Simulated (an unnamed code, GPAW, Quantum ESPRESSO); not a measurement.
# Simulated XPS, UPS and emission spectra of Al2Cu, part 3 of 7

Wanted: projected DOS of Al2Cu, weighted into photoemission and X-ray emission spectra, at several levels of theory.

unnamed code, Quantum ESPRESSO 7.5 and GPAW 26.7.0; DFT, LDA, plane-wave PAW, default files, scalar-relativistic (the session's first sound run).

So far. Step 2 (The base run): At this lattice the functional leaves a pressure of -6.5 GPa, which narrows the bands against the functional's own equilibrium. At the Fermi level the DOS is 2.02 states/eV a cell, and on the broadened curves Al 3p holds 59 % of the total there. Step 3 (With PBEsol): Of the bands kept, 5 cross the Fermi level on this path.

### Step 5. Quantum ESPRESSO: self-consistent run

This step: DFT, LDA, plane waves, ultrasoft GBRV pseudopotentials, scalar-relativistic (Quantum ESPRESSO 7.5).

The main run's cell is run in Quantum ESPRESSO, with other potentials, to see which digits hang on the program.

scf.in reads:

```
&control
  calculation = 'scf'
  prefix = 'pes'
  outdir = './tmp'
  pseudo_dir = './pp'
  tprnfor = .true.
  tstress = .true.
/
&system
  ibrav = 0
  nat = 6
  ntyp = 2
  ecutwfc = 40.0
  ecutrho = 200.0
  occupations = 'smearing'
  nbnd = 41
  smearing = 'fd'
  degauss = 0.00367
/
&electrons
  conv_thr = 3.6e-08
  mixing_beta = 0.5
  electron_maxstep = 120
/
ATOMIC_SPECIES
Cu 63.5460 cu_lda_v1.2.uspp.F.UPF
Al 26.9815 al_lda_v1.uspp.F.UPF
CELL_PARAMETERS angstrom
 -3.033500000 3.033500000 2.438500000
 3.033500000 -3.033500000 2.438500000
 3.033500000 3.033500000 -2.438500000
ATOMIC_POSITIONS crystal
Cu 0.250000000 0.250000000 0.000000000
Cu 0.750000000 0.750000000 0.000000000
Al 0.341900000 0.158100000 0.500000000
Al 0.841900000 0.341900000 0.183800000
Al 0.658100000 0.841900000 0.500000000
Al 0.158100000 0.658100000 0.816200000
K_POINTS automatic
10 10 10 0 0 0
```

Command:

```sh
$ OMP_NUM_THREADS=1 mpirun -n 4 pw.x -nk 4 -in scf.in > scf.out
```

The log of the run:

```text
Program PWSCF v.7.5 starts

     This program is part of the open-source Quantum ESPRESSO suite
     for quantum simulation of materials; please cite
         "P. Giannozzi et al., J. Phys.:Condens. Matter 21 395502 (2009);
         "P. Giannozzi et al., J. Phys.:Condens. Matter 29 465901 (2017);
         "P. Giannozzi et al., J. Chem. Phys. 152 154105 (2020);
          URL
     in publications or presentations arising from this work. More details at

     Parallel version (MPI & OpenMP), running on       4 processor cores
     Number of MPI processes:                 4
     Threads/MPI process:                     1

     MPI processes distributed on     1 nodes
     276656 MiB available memory on the printing compute node when the environment starts

     Current dimensions of program PWSCF are:
     Max number of different atomic species (ntypx) = 10
     Max number of k-points (npk) =  40000
     Max angular momentum in pseudopotentials (lmaxx) =  4
     Message from routine setup:
     using ibrav=0 with symmetry is DISCOURAGED, use correct ibrav instead

     K-points division:     npool     =       4
     Subspace diagonalization in iterative solution of the eigenvalue problem:
     a serial algorithm will be used

     G-vector sticks info
     --------------------
     sticks:   dense  smooth     PW     G-vecs:    dense   smooth      PW
     Sum        1177     951    313                28845    20695    4047

     Using Slab Decomposition

     bravais-lattice index     =            0
     lattice parameter (alat)  =       9.3251  a.u.
     unit-cell volume          =     605.7136 (a.u.)^3
     number of atoms/cell      =            6
     number of atomic types    =            2
     number of electrons       =        50.00
     number of Kohn-Sham states=           41
     kinetic-energy cutoff     =      40.0000  Ry
     charge density cutoff     =     200.0000  Ry
     scf convergence threshold =      3.6E-08
     mixing beta               =       0.5000
     number of iterations used =            8  plain     mixing
     Exchange-correlation= SLA  PZ   NOGX NOGC
                           (   1   1   0   0   0   0   0)

     celldm(1)=   9.325090  celldm(2)=   0.000000  celldm(3)=   0.000000
     celldm(4)=   0.000000  celldm(5)=   0.000000  celldm(6)=   0.000000

     crystal axes: (cart. coord. in units of alat)
               a(1) = (  -0.614738   0.614738   0.494161 )
               a(2) = (   0.614738  -0.614738   0.494161 )
               a(3) = (   0.614738   0.614738  -0.494161 )

     reciprocal axes: (cart. coord. in units 2 pi/alat)
               b(1) = (  0.000000  0.813355  1.011816 )
               b(2) = (  0.813355  0.000000  1.011816 )
               b(3) = (  0.813355  0.813355  0.000000 )

     PseudoPot. # 1 for Cu read from file:
     ./pp/cu_lda_v1.2.uspp.F.UPF
     Pseudo is Ultrasoft + core correction, Zval = 19.0
     Generated by new atomic code, or converted to UPF format
     Using radial grid of  867 points,  6 beta functions with:
                l(1) =   0
                l(2) =   0
                l(3) =   1
                l(4) =   1
                l(5) =   2
                l(6) =   2
     Q(r) pseudized with  8 coefficients,  rinner =    1.150   1.150   1.150
                                                       1.150   1.150

     PseudoPot. # 2 for Al read from file:
     ./pp/al_lda_v1.uspp.F.UPF
     Pseudo is Ultrasoft + core correction, Zval =  3.0
     Generated by new atomic code, or converted to UPF format
     Using radial grid of  893 points,  3 beta functions with:
                l(1) =   0
                l(2) =   1
                l(3) =   2
     Q(r) pseudized with  8 coefficients,  rinner =    0.900   0.900   0.900
                                                       0.900   0.900

     atomic species   valence    mass     pseudopotential
     Cu               19.00    63.54600     Cu( 1.00)
     Al                3.00    26.98150     Al( 1.00)

     16 Sym. Ops., with inversion, found ( 8 have fractional translation)

   Cartesian axes

     site n.     atom                  positions (alat units)
         1        Cu     tau(   1) = (   0.0000000   0.0000000   0.2470806  )
         2        Cu     tau(   2) = (  -0.0000000  -0.0000000   0.7412417  )
         3        Al     tau(   3) = (   0.1943800   0.4203576  -0.0000000  )
         4        Al     tau(   4) = (  -0.1943800   0.4203576   0.4941611  )
         5        Al     tau(   5) = (   0.4203576   0.1943800   0.4941611  )
         6        Al     tau(   6) = (   0.8091177   0.1943800  -0.0000000  )

     number of k points=   102  Fermi-Dirac smearing, width (Ry)=  0.0037

     Number of k-points >= 100: set verbosity='high' to print them.

     Dense  grid:    28845 G-vectors     FFT dimensions: (  48,  48,  45)

     Smooth grid:    20695 G-vectors     FFT dimensions: (  40,  40,  40)

     Initial potential from superposition of free atoms

     starting charge      47.9912, renormalised to      50.0000
     Starting wfcs are   42 randomized atomic wfcs

     Self-consistent Calculation

     iteration #  1     ecut=    40.00 Ry     beta= 0.50
     Davidson diagonalization with overlap
     ethr =  1.00E-02,  avg # of iterations =  6.1

     total energy              =    -825.47565095 Ry
     estimated scf accuracy    <      13.48677977 Ry

     iteration #  2     ecut=    40.00 Ry     beta= 0.50
     Davidson diagonalization with overlap
     ethr =  1.00E-02,  avg # of iterations =  3.0

     total energy              =    -832.55645156 Ry
     estimated scf accuracy    <      25.64060325 Ry

     iteration #  3     ecut=    40.00 Ry     beta= 0.50
     Davidson diagonalization with overlap
     ethr =  1.00E-02,  avg # of iterations =  2.0

     total energy              =    -833.51073387 Ry
     estimated scf accuracy    <       3.78220756 Ry

     iteration #  4     ecut=    40.00 Ry     beta= 0.50
     Davidson diagonalization with overlap
     ethr =  7.56E-03,  avg # of iterations =  1.6

     total energy              =    -833.86044604 Ry
     estimated scf accuracy    <       0.43100770 Ry

     iteration #  5     ecut=    40.00 Ry     beta= 0.50
     Davidson diagonalization with overlap
     ethr =  8.62E-04,  avg # of iterations =  1.9

     total energy              =    -833.71071792 Ry
     estimated scf accuracy    <       0.70080600 Ry

     iteration #  6     ecut=    40.00 Ry     beta= 0.50
     Davidson diagonalization with overlap
     ethr =  8.62E-04,  avg # of iterations =  1.3

     total energy              =    -833.72279938 Ry
     estimated scf accuracy    <       0.08674597 Ry

     iteration #  7     ecut=    40.00 Ry     beta= 0.50
     Davidson diagonalization with overlap
     ethr =  1.73E-04,  avg # of iterations =  3.9

     total energy              =    -833.75093440 Ry
     estimated scf accuracy    <       0.07206818 Ry

     iteration #  8     ecut=    40.00 Ry     beta= 0.50
     Davidson diagonalization with overlap
     ethr =  1.44E-04,  avg # of iterations =  1.0

     total energy              =    -833.73835694 Ry
     estimated scf accuracy    <       0.02636434 Ry

     iteration #  9     ecut=    40.00 Ry     beta= 0.50
     Davidson diagonalization with overlap
     ethr =  5.27E-05,  avg # of iterations =  2.4

     total energy              =    -833.74582313 Ry
     estimated scf accuracy    <       0.03569936 Ry

     iteration # 10     ecut=    40.00 Ry     beta= 0.50
     Davidson diagonalization with overlap
     ethr =  5.27E-05,  avg # of iterations =  1.0

     total energy              =    -833.74816131 Ry
     estimated scf accuracy    <       0.00203529 Ry

     iteration # 11     ecut=    40.00 Ry     beta= 0.50
     Davidson diagonalization with overlap
     ethr =  4.07E-06,  avg # of iterations =  4.4

     total energy              =    -833.74825489 Ry
     estimated scf accuracy    <       0.00029374 Ry

     iteration # 12     ecut=    40.00 Ry     beta= 0.50
     Davidson diagonalization with overlap
     ethr =  5.87E-07,  avg # of iterations =  2.1

     total energy              =    -833.74827635 Ry
     estimated scf accuracy    <       0.00001827 Ry

     iteration # 13     ecut=    40.00 Ry     beta= 0.50
     Davidson diagonalization with overlap
     ethr =  3.65E-08,  avg # of iterations =  2.6

     total energy              =    -833.74828005 Ry
     estimated scf accuracy    <       0.00000005 Ry

     iteration # 14     ecut=    40.00 Ry     beta= 0.50
     Davidson diagonalization with overlap
     ethr =  1.09E-10,  avg # of iterations =  4.1

     total energy              =    -833.74828020 Ry
     estimated scf accuracy    <       0.00000013 Ry

     iteration # 15     ecut=    40.00 Ry     beta= 0.50
     Davidson diagonalization with overlap
     ethr =  1.09E-10,  avg # of iterations =  2.0

     End of self-consistent calculation

     Number of k-points >= 100: set verbosity='high' to print the bands.

     the Fermi energy is     9.8056 ev

!    total energy              =    -833.74828022 Ry
     estimated scf accuracy    <          4.3E-09 Ry
     smearing contrib. (-TS)   =      -0.00117608 Ry
     internal energy E=F+TS    =    -833.74710413 Ry

     The total energy is F=E-TS. E is the sum of the following terms:
     one-electron contribution =    -849.51776587 Ry
     hartree contribution      =     444.33212177 Ry
     xc contribution           =     -93.33729852 Ry
     ewald contribution        =    -335.22416152 Ry

     convergence has been achieved in  15 iterations

     Forces acting on atoms (cartesian axes, Ry/au):

     atom    1 type  1   force =    -0.00000000   -0.00000000   -0.00000000
     atom    2 type  1   force =     0.00000000    0.00000000    0.00000000
     atom    3 type  2   force =     0.00323697   -0.00323697   -0.00000000
     atom    4 type  2   force =    -0.00323697   -0.00323697   -0.00000000
     atom    5 type  2   force =    -0.00323697    0.00323697    0.00000000
     atom    6 type  2   force =     0.00323697    0.00323697    0.00000000

     Total force =     0.009156     Total SCF correction =     0.000019

     Computing stress (Cartesian axis) and pressure

          total   stress  (Ry/bohr**3)                   (kbar)     P=      -63.28
  -0.00043003   0.00000000  -0.00000000          -63.26        0.00       -0.00
  -0.00000000  -0.00043003  -0.00000000           -0.00      -63.26       -0.00
  -0.00000000  -0.00000000  -0.00043050           -0.00       -0.00      -63.33

     XML data file, charge density, pseudopotentials, collected wavefunctions

     Called by init_run:

     Called by electrons:

     Called by c_bands:

     Called by *egterg:

     Called by h_psi:

     General routines

     Parallel routines

=------------------------------------------------------------------------------=
   JOB DONE.
=------------------------------------------------------------------------------=
```

This step gave:

```yaml
free_energy: -11343.7232 eV
fermi_energy: 9.806 eV
pressure: -6.328 GPa
```

The run ends at a pressure of -6.33 GPa, with forces up to 0.12 eV/Å.

[end of part 3 of 7]

[Logs are printed without paths, hosts, clocks, repeated set-up lines and the standing remarks that a program may print on its own settings, such as how far it seeks lower states.]

[Hosts, paths, dates, database ids (printed as entryN), source tags and the programs' standing remarks are cut or masked in the printed files.]

[Maps of the electrostatic potential energy from the unnamed code leave out the sawtooth potential of an applied field or a dipole correction, so their vacuum need not be flat; work functions include it.]

[Peak lists hold at most the 14 tallest peaks of each spectrum; further lines can be left out.]
